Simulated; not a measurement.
# Gaps and decay in SnS2/ZnCl2 stacks, part 2 of 2

Wanted: band edges and complex bands along the stacking of SnS2/ZnCl2. The crystals are SnS2 1T layers and ZnCl2 1T layers, on a common net of side 3.68 Å (+0.0 % and +2.2 % against typed lattice constants near PBE's). Layer spacings come from each crystal relaxed along the normal on that net, and the joins take the mean spacing. The stacks are then relaxed. The first steps treat the bulk crystals alone.

PBE+D3(BJ) DFT, plane waves, PAW files (the session's first sound run).

So far, gap on path (eV): step 3 (band edges, strain 0, crystal SnS2 1T layers) 1.19; step 5 (the bulk crystal and its band edges, strain 0.0222, crystal ZnCl2 1T layers) 3.86; step 7 (band edges of the superlattice, atomic layers of each crystal 6×6) 1.53.

## 9. Relaxation, stack SnS2 12 / ZnCl2 12, atomic layers of each crystal 12×12

This step: PBE+D3(BJ) DFT, plane waves, PAW files.

System of this step: SnS2 (12) / ZnCl2 (12). The cell holds 24 atoms: 8 S, 4 Sn, 8 Cl and 4 Zn. Its edges and angles: a = 3.680 Å, b = 3.680 Å, c = 45.976 Å, α = 90.0°, β = 90.0°, γ = 120.0°. Regions: 0: SnS2, 12 atoms (8 S and 4 Sn); 1: ZnCl2, 12 atoms (8 Cl and 4 Zn). The structure's axis is c.

Contents of input.yaml:

```yaml
crystal:
  lattice:
    - [3.68, 0.0, 0.0]
    - [-1.84, 3.1869734859, 0.0]
    - [0.0, 0.0, 45.9756172756]
  atoms:
    - { symbol: S, position: [0.3333333333, 0.6666666667, 0.0] }
    - { symbol: Sn, position: [0.0, 0.0, 0.0320715594] }
    - { symbol: S, position: [0.6666666667, 0.3333333333, 0.0641431189] }
    - { symbol: S, position: [0.3333333333, 0.6666666667, 0.125976695] }
    - { symbol: Sn, position: [0.0, 0.0, 0.1580482544] }
    - { symbol: S, position: [0.6666666667, 0.3333333333, 0.1901198139] }
    - { symbol: S, position: [0.3333333333, 0.6666666667, 0.25195339] }
    - { symbol: Sn, position: [0.0, 0.0, 0.2840249494] }
    - { symbol: S, position: [0.6666666667, 0.3333333333, 0.3160965089] }
    - { symbol: S, position: [0.3333333333, 0.6666666667, 0.377930085] }
    - { symbol: Sn, position: [0.0, 0.0, 0.4100016444] }
    - { symbol: S, position: [0.6666666667, 0.3333333333, 0.4420732039] }
    - { symbol: Cl, position: [0.3333333333, 0.6666666667, 0.5062352286] }
    - { symbol: Zn, position: [0.0, 0.0, 0.5350016444] }
    - { symbol: Cl, position: [0.6666666667, 0.3333333333, 0.5637680603] }
    - { symbol: Cl, position: [0.3333333333, 0.6666666667, 0.6302585336] }
    - { symbol: Zn, position: [0.0, 0.0, 0.6590249494] }
    - { symbol: Cl, position: [0.6666666667, 0.3333333333, 0.6877913652] }
    - { symbol: Cl, position: [0.3333333333, 0.6666666667, 0.7542818386] }
    - { symbol: Zn, position: [0.0, 0.0, 0.7830482544] }
    - { symbol: Cl, position: [0.6666666667, 0.3333333333, 0.8118146702] }
    - { symbol: Cl, position: [0.3333333333, 0.6666666667, 0.8783051436] }
    - { symbol: Zn, position: [0.0, 0.0, 0.9070715594] }
    - { symbol: Cl, position: [0.6666666667, 0.3333333333, 0.9358379752] }
kpoints:
  mp_grid: { grid: [8, 8, 2] }
scf:
  occupations: { method: fixed }
  max_iter: 120
hamiltonian:
  xc: pbe
  dispersion: d3bj
output:
  eigenvalues: false
  forces: true
relax:
  f_tol: 0.02
  max_steps: 40
```

Launch:

```
$ dft run input.yaml --threads 4 --pin off --max-ram 8192MiB --backend cpu --events-out ev --progress --plain --runs-dir out
```

Wall time 58 s (4 threads of Intel Xeon 6975P-C (Granite Rapids), shared host); peak memory 2.4 GiB.

Relaxation path:

```csv
step,energy less that of the first step (eV),largest force component (eV/Å)
1,0.0000,0.0353
2,0.0073,0.0630
3,-0.0004,0.0155
4,-0.0010,0.0164
```

Relaxation step 2 was tried and not accepted.

Forces are held to the 12 operations that the run works with; a distortion that breaks them can't arise in this run.

The atoms that moved most (Å):

```csv
atom,dx,dy,dz,length
Cl13,0.000,0.000,0.038,0.038
Cl24,0.000,0.000,-0.038,0.038
Zn14,0.000,0.000,0.035,0.035
Zn23,0.000,0.000,-0.035,0.035
Cl22,0.000,0.000,-0.034,0.034
Cl15,0.000,0.000,0.034,0.034
S12,0.000,0.000,-0.031,0.031
S1,0.000,0.000,0.031,0.031
```

Numbers from this step:

```yaml
free_energy: -53249.2140 eV
fermi_energy: 5.259 eV
```

The largest force component on a free atom ends at 0.016 eV/Å.

## 10. Band edges of the superlattice, atomic layers of each crystal 12×12

This step: PBE DFT, plane waves, PAW files.

Another period, with its own band edges.

Contents of input.yaml:

```yaml
crystal:
  lattice:
    - [3.68, 0.0, 0.0]
    - [-1.84, 3.1869734859, 0.0]
    - [0.0, 0.0, 45.9756172756]
  atoms:
    - { symbol: S, position: [0.3333333333, 0.6666666667, 0.0006775116] }
    - { symbol: Sn, position: [0.0, 0.0, 0.0327421158] }
    - { symbol: S, position: [0.6666666667, 0.3333333333, 0.0648164729] }
    - { symbol: S, position: [0.3333333333, 0.6666666667, 0.1258103168] }
    - { symbol: Sn, position: [0.0, 0.0, 0.1578609722] }
    - { symbol: S, position: [0.6666666667, 0.3333333333, 0.1899080034] }
    - { symbol: S, position: [0.3333333333, 0.6666666667, 0.2521652004] }
    - { symbol: Sn, position: [0.0, 0.0, 0.2842122317] }
    - { symbol: S, position: [0.6666666667, 0.3333333333, 0.3162628871] }
    - { symbol: S, position: [0.3333333333, 0.6666666667, 0.3772567309] }
    - { symbol: Sn, position: [0.0, 0.0, 0.409331088] }
    - { symbol: S, position: [0.6666666667, 0.3333333333, 0.4413956923] }
    - { symbol: Cl, position: [0.3333333333, 0.6666666667, 0.5070588685] }
    - { symbol: Zn, position: [0.0, 0.0, 0.5357638803] }
    - { symbol: Cl, position: [0.6666666667, 0.3333333333, 0.5645060881] }
    - { symbol: Cl, position: [0.3333333333, 0.6666666667, 0.6304724179] }
    - { symbol: Zn, position: [0.0, 0.0, 0.6592158804] }
    - { symbol: Cl, position: [0.6666666667, 0.3333333333, 0.6879615081] }
    - { symbol: Cl, position: [0.3333333333, 0.6666666667, 0.7541116958] }
    - { symbol: Zn, position: [0.0, 0.0, 0.7828573234] }
    - { symbol: Cl, position: [0.6666666667, 0.3333333333, 0.8116007859] }
    - { symbol: Cl, position: [0.3333333333, 0.6666666667, 0.8775671157] }
    - { symbol: Zn, position: [0.0, 0.0, 0.9063093236] }
    - { symbol: Cl, position: [0.6666666667, 0.3333333333, 0.9350143354] }
kpoints:
  mp_grid: { grid: [8, 8, 2] }
  band_path: { path: [VBM, CBM], npoints: 24 }
scf:
  occupations: { method: fixed }
  max_iter: 120
hamiltonian:
  xc: pbe
output:
  eigenvalues: true
  write_potential: true
  write_density: true
  volumetric_format: npy
```

Run time: 3.2 min. Hardware: 4 threads; peak memory 2.3 GiB; 9.8 min of CPU time.

This step gave:

```yaml
free_energy: -53242.6110 eV
gap_on_the_k_mesh: 1.391 eV
gap_on_path: 1.357 eV, by band count; negative where bands overlap
edge_places_on_path: 0, 0.6639 1/A along the path
```

Electronic bands along the path, in eV, zero at the Fermi level (highest filled level under fixed occupations); # counts the bands kept:

```csv
point,#53,#54,#55,#56,#57,#58,#59,#60
VBM,-0.46,-0.37,-0.18,0.02,2.76,2.78,2.79,2.81
halfway,-0.43,-0.33,-0.25,-0.19,1.90,2.07,2.27,2.40
CBM,-0.59,-0.55,-0.40,-0.31,1.38,1.48,1.53,1.66
```

The searched edges give 1.36 eV, under the 1.39 eV of the mesh, which misses an edge.

Between step 7 and this run (24 atoms and atomic layers of each crystal 12×12) the value for the gap on path moves from 1.53 eV to 1.36 eV.

## 11. Minibands and complex bands along the stacking, atomic layers of each crystal 12×12

This step: PBE DFT, plane waves, PAW files; complex bands by layer matching along the plane's normal.

input.yaml: that of step 10 with these lines changed.

```diff
@@ -32,3 +32,2 @@
   mp_grid: { grid: [8, 8, 2] }
-  band_path: { path: [VBM, CBM], npoints: 24 }
 scf:
@@ -40,4 +39,6 @@
   eigenvalues: true
-  write_potential: true
-  write_density: true
-  volumetric_format: npy
+  transmission:
+    leads: [[0, 0]]
+    kpoints: [[0.0, 0.0], [-0.4609, 0.0]]
+    e_range: [-1.5, 2.86]
+    de: 0.06
```

Elapsed: 97 s, on 4 threads; peak memory 2.3 GiB.

Numbers from this step:

| Quantity | Value |
| --- | --- |
| decay constant at the filling level, zone centre | 0.2214 Å⁻¹ |
| decay constant at the filling level, slowest listed point | 0.2214 Å⁻¹ |

Lower lead, k parallel (0, 0); values up to 0.392 1/Å, a degenerate pair printed once or twice; energies at which all values exceed this have no row. The Im kz of the slowest decaying states by energy, zero at the highest filled level on the SCF mesh:

```csv
energy (eV),decay 1 (Å⁻¹),decay 2 (Å⁻¹)
-1.380,0.0361,-
-1.200,0.0567,-
-1.020,0.0822,-
-0.780,0.113,-
-0.600,0.0968,-
-0.420,0.126,-
-0.180,0.139,-
0.000,0.147,-
0.180,0.185,-
0.420,0.209,-
0.600,0.218,-
0.780,0.222,-
1.020,0.221,-
1.200,0.215,-
1.380,0.204,-
1.620,0.176,-
1.800,0.131,-
1.980,0.114,-
2.220,0.0742,-
2.400,0.0787,-
2.580,0.0256,-
2.820,0.0146,-
```

Lower lead, k parallel (-0.4609, 0); values up to 0.392 1/Å, a degenerate pair printed once or twice; energies at which all values exceed this have no row. Table of Im kz of the slowest decaying states by energy, zero at the highest filled level on the SCF mesh:

```csv
energy (eV),decay 1 (Å⁻¹),decay 2 (Å⁻¹),decay 3 (Å⁻¹)
-1.50,0.122,0.137,0.223
-1.38,0.179,0.233,0.257
-1.26,0.207,0.236,0.308
-1.14,0.221,0.233,0.333
-1.02,0.219,0.220,0.344
-0.90,0.192,0.233,0.343
-0.78,0.141,0.226,0.327
-0.66,0.177,0.224,0.259
-0.54,0.206,0.244,0.284
-0.42,0.252,0.271,0.301
-0.36,0.265,0.292,0.307
-0.24,0.286,0.317,0.356
-0.12,0.301,0.325,-
0.00,0.313,0.330,-
0.12,0.322,0.334,-
0.24,0.330,0.337,-
0.36,0.335,0.337,-
0.48,0.336,0.339,-
0.60,0.333,0.341,-
0.72,0.329,0.341,-
0.84,0.323,0.340,-
0.96,0.313,0.338,-
1.08,0.300,0.333,-
1.20,0.279,0.325,-
1.32,0.240,0.313,-
1.44,0.204,0.289,-
1.56,0.215,0.280,-
1.68,0.224,0.294,-
1.74,0.270,0.295,-
1.86,0.301,0.305,-
1.98,0.313,0.315,-
2.10,0.317,0.325,-
2.22,0.318,0.331,-
2.34,0.317,0.335,-
2.46,0.314,0.338,-
2.58,0.308,0.339,-
2.70,0.299,0.339,-
2.82,0.286,0.338,-
```

At the listed wavevectors the last open channel is at -1.44 eV and the next at +2.70 eV on the grid, wider than the gap, since narrow bands can fall between grid energies. At +0.72 eV, the grid energy nearest the filling level (the middle of the gap on the SCF mesh), the slowest state at the listed wavevectors decays with κ = 0.221 Å⁻¹, its amplitude falling by e over 4.5 Å.

## 12. Relaxing the interfaces, stack SnS2 3 / ZnCl2 9, atomic layers of each crystal 3×9

This step: PBE+D3(BJ) DFT, plane waves, PAW files.

System of this step: SnS2 (3) / ZnCl2 (9). The cell holds 12 atoms: 2 S, 1 Sn, 6 Cl and 3 Zn. Cell: a = 3.680 Å, b = 3.680 Å, c = 22.898 Å, α = 90.0°, β = 90.0°, γ = 120.0°. Regions: 0: SnS2, 3 atoms (2 S and 1 Sn); 1: ZnCl2, 9 atoms (6 Cl and 3 Zn). The structure's axis is c.

Contents of input.yaml:

```yaml
crystal:
  lattice:
    - [3.68, 0.0, 0.0]
    - [-1.84, 3.1869734859, 0.0]
    - [0.0, 0.0, 22.8980003265]
  atoms:
    - { symbol: S, position: [0.3333333333, 0.6666666667, 0.0] }
    - { symbol: Sn, position: [0.0, 0.0, 0.0643946948] }
    - { symbol: S, position: [0.6666666667, 0.3333333333, 0.1287893895] }
    - { symbol: Cl, position: [0.3333333333, 0.6666666667, 0.2576167392] }
    - { symbol: Zn, position: [0.0, 0.0, 0.3153752205] }
    - { symbol: Cl, position: [0.6666666667, 0.3333333333, 0.3731337018] }
    - { symbol: Cl, position: [0.3333333333, 0.6666666667, 0.5066362135] }
    - { symbol: Zn, position: [0.0, 0.0, 0.5643946948] }
    - { symbol: Cl, position: [0.6666666667, 0.3333333333, 0.6221531761] }
    - { symbol: Cl, position: [0.3333333333, 0.6666666667, 0.7556556878] }
    - { symbol: Zn, position: [0.0, 0.0, 0.8134141691] }
    - { symbol: Cl, position: [0.6666666667, 0.3333333333, 0.8711726504] }
kpoints:
  mp_grid: { grid: [8, 8, 2] }
scf:
  occupations: { method: fixed }
  max_iter: 120
hamiltonian:
  xc: pbe
  dispersion: d3bj
output:
  eigenvalues: false
  forces: true
relax:
  f_tol: 0.02
  max_steps: 40
```

Run time: 28 s. Hardware: 4 threads; peak memory 0.93 GiB; 39 s of CPU time.

Relaxation path:

```csv
step,energy less that of the first step (eV),largest force component (eV/Å)
1,0.0000,0.0348
2,0.0009,0.0605
3,-0.0011,0.0018
```

Relaxation step 2 was tried and not accepted.

The run keeps the 12 symmetry operations that it works with, so distortions that break them were not tested.

The atoms that moved most (Å):

```csv
atom,dx,dy,dz,length
Cl12,0.000,0.000,-0.041,0.041
Cl4,0.000,0.000,0.041,0.041
Zn11,0.000,0.000,-0.038,0.038
Zn5,0.000,0.000,0.038,0.038
Cl10,0.000,0.000,-0.036,0.036
Cl6,0.000,0.000,0.036,0.036
```

Final coordinates:

```cif
data_structure
_symmetry_space_group_name_H-M 'P 1'
_symmetry_Int_Tables_number 1
_cell_length_a 3.6800
_cell_length_b 3.6800
_cell_length_c 22.8980
_cell_angle_alpha 90.000
_cell_angle_beta 90.000
_cell_angle_gamma 120.000
_cell_volume 268.55
loop_
_atom_site_label
_atom_site_type_symbol
_atom_site_fract_x
_atom_site_fract_y
_atom_site_fract_z
_atom_site_occupancy
S1 S 0.33333 0.66667 0.00004 1
Sn2 Sn 0.00000 0.00000 0.06439 1
S3 S 0.66667 0.33333 0.12875 1
Cl4 Cl 0.33333 0.66667 0.25942 1
Zn5 Zn 0.00000 0.00000 0.31703 1
Cl6 Cl 0.66667 0.33333 0.37472 1
Cl7 Cl 0.33333 0.66667 0.50671 1
Zn8 Zn 0.00000 0.00000 0.56439 1
Cl9 Cl 0.66667 0.33333 0.62208 1
Cl10 Cl 0.33333 0.66667 0.75407 1
Zn11 Zn 0.00000 0.00000 0.81175 1
Cl12 Cl 0.66667 0.33333 0.86937 1
```

The largest force component on a free atom ends at 0.0018 eV/Å.

## 13. Band edges of the superlattice, atomic layers of each crystal 3×9

This step: PBE DFT, plane waves, PAW files.

Contents of input.yaml:

```yaml
crystal:
  lattice:
    - [3.68, 0.0, 0.0]
    - [-1.84, 3.1869734859, 0.0]
    - [0.0, 0.0, 22.8980003265]
  atoms:
    - { symbol: S, position: [0.3333333333, 0.6666666667, 3.77184e-05] }
    - { symbol: Sn, position: [0.0, 0.0, 0.0643946948] }
    - { symbol: S, position: [0.6666666667, 0.3333333333, 0.1287516711] }
    - { symbol: Cl, position: [0.3333333333, 0.6666666667, 0.2594169201] }
    - { symbol: Zn, position: [0.0, 0.0, 0.3170347952] }
    - { symbol: Cl, position: [0.6666666667, 0.3333333333, 0.3747175743] }
    - { symbol: Cl, position: [0.3333333333, 0.6666666667, 0.5067074989] }
    - { symbol: Zn, position: [0.0, 0.0, 0.5643946948] }
    - { symbol: Cl, position: [0.6666666667, 0.3333333333, 0.6220818907] }
    - { symbol: Cl, position: [0.3333333333, 0.6666666667, 0.7540718153] }
    - { symbol: Zn, position: [0.0, 0.0, 0.8117545944] }
    - { symbol: Cl, position: [0.6666666667, 0.3333333333, 0.8693724695] }
kpoints:
  mp_grid: { grid: [8, 8, 2] }
  band_path: { path: [VBM, CBM], npoints: 24 }
scf:
  occupations: { method: fixed }
  max_iter: 120
hamiltonian:
  xc: pbe
output:
  eigenvalues: true
  write_potential: true
  write_density: true
  volumetric_format: npy
```

Run time: 64 s. Hardware: 4 threads; peak memory 0.86 GiB.

The electronic bands at the labelled points (eV, zero at the Fermi level (highest filled level under fixed occupations); v1 is the highest filled band, c1 the lowest empty one):

```csv
point,v4,v3,v2,v1,c1,c2,c3,c4
VBM,-1.00,-0.80,-0.39,0.00,2.95,3.53,3.70,3.86
halfway,-1.15,-0.99,-0.37,0.00,2.92,3.69,3.81,3.92
CBM,-1.32,-1.25,-0.47,-0.24,1.66,3.42,3.43,3.53
```

The searched edges give 1.66 eV, against 1.66 eV on the mesh.

## 14. Minibands and complex bands along the stacking, atomic layers of each crystal 3×9

This step: PBE DFT, plane waves, PAW files; complex bands by layer matching along the plane's normal.

input.yaml: that of step 13 with these lines changed.

```diff
@@ -20,3 +20,2 @@
   mp_grid: { grid: [8, 8, 2] }
-  band_path: { path: [VBM, CBM], npoints: 24 }
 scf:
@@ -28,4 +27,6 @@
   eigenvalues: true
-  write_potential: true
-  write_density: true
-  volumetric_format: npy
+  transmission:
+    leads: [[0, 0]]
+    kpoints: [[0.0, 0.0], [-0.5, 0.0]]
+    e_range: [-1.5, 3.16]
+    de: 0.07
```

Elapsed: 32 s, on 4 threads; peak memory 0.85 GiB.

Lower lead, k parallel (0, 0); values up to 0.787 1/Å, a degenerate pair printed once or twice; energies at which all values exceed this have no row. Table of Im kz of the slowest decaying states by energy, zero at the highest filled level on the SCF mesh:

```csv
energy (eV),decay 1 (Å⁻¹),decay 2 (Å⁻¹)
-1.50,0.0447,0.483
-1.29,0.226,-
-1.08,0.0997,0.570
-0.87,0.128,0.635
-0.59,0.114,0.631
-0.38,0.119,0.632
-0.17,0.186,0.646
-0.03,0.210,0.673
0.04,0.220,0.715
0.25,0.241,0.783
0.46,0.255,-
0.67,0.264,-
0.95,0.269,-
1.16,0.267,-
1.37,0.261,-
1.58,0.249,-
1.79,0.231,-
2.00,0.203,-
2.21,0.155,-
2.49,0.0973,-
2.70,0.107,-
2.91,0.0296,-
3.12,0.0556,0.780
```

At the listed wavevectors the last open channel is at -1.29 eV and the next at +2.98 eV on the grid, wider than the gap, since narrow bands can fall between grid energies. At +0.81 eV, the grid energy nearest the filling level (the middle of the gap on the SCF mesh), the slowest state at the listed wavevectors decays with κ = 0.267 Å⁻¹, its amplitude falling by e over 3.7 Å.

## 15. Outcome

| Item | Value |
| --- | --- |
| gap, 6+6 layers | 1.53 eV |
| gap, 12+12 layers | 1.36 eV |
| gap, 3+9 layers | 1.66 eV |
| least decay at +0.78 eV, listed points, 6+6 layers | 0.221 Å⁻¹ |
| least decay at +0.72 eV, listed points, 12+12 layers | 0.221 Å⁻¹ |
| least decay at +0.81 eV, listed points, 3+9 layers | 0.267 Å⁻¹ |

In words: The gap is smallest for 12+12 layers and largest for 3+9, a spread of 0.30 eV (1.36 to 1.66 eV). Both layers differ between these two. A semilocal functional narrows gaps.

[Logs are printed without paths, hosts, clocks, repeated set-up lines and the standing remarks that a program may print on its own settings, such as how far it seeks lower states.]

[Hosts, paths, dates, database ids (printed as entryN), source tags and the programs' standing remarks are cut or masked in the printed files.]
